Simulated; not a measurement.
Records of electronic-structure calculations.

```json
{"subject": "A hypothetical structure for Mn6CdFe", "lattice_ang": [[4.343, -0.0, 0.0], [0.0, 2.6375, 4.6031], [0.0, -2.6375, 4.6031]], "atoms": [["Cd", 0.0, 0.8391, 0.8391], ["Fe", 0.5, 0.6555, 0.6555], ["Mn", 0.5, 0.1563, 0.1563], ["Mn", 0.5, 0.1784, 0.6459], ["Mn", 0.5, 0.6459, 0.1784], ["Mn", 0.0, 0.3485, 0.3485], ["Mn", 0.0, 0.344, 0.8428], ["Mn", 0.0, 0.8428, 0.344]], "method": "DFT, PBE, plane-wave PAW, files of the set soft_1, scalar-relativistic, ferromagnetic start, cell and ions relaxed at zero pressure; PAW set soft_1", "program": "unnamed code", "settings": "cutoff 420 eV, 7×6×6 k-mesh, Fermi-Dirac occupations, smearing width 0.05 eV, collinear spin, PAW set soft 1, starting moments 0 3 4 4 4 4 4 4 μB", "cost": "1 run, 10 min in all on 4 threads of Arm Neoverse V2, shared host (the runs of this entry)", "notes": "The run is spin-polarised, with a total moment of 2.87 μB a cell (absolute 18.58). The program’s warnings: seeded moment not kept.", "results": {"space_group_relaxed": "Amm2", "conventional_cell": "a = 4.343, b = 5.275, c = 9.206 Å; α = 90.0°, β = 90.0°, γ = 90.0°", "volume_per_atom": "13.18 Å³ (guess 12.85)", "total_moment": "2.87 μB in the cell of 8 atoms"}}
```

[Logs are printed without paths, hosts, clocks, repeated set-up lines and the standing remarks that a program may print on its own settings, such as how far it seeks lower states.]

[Hosts, paths, dates, database ids (printed as entryN), source tags and the programs' standing remarks are cut or masked in the printed files.]
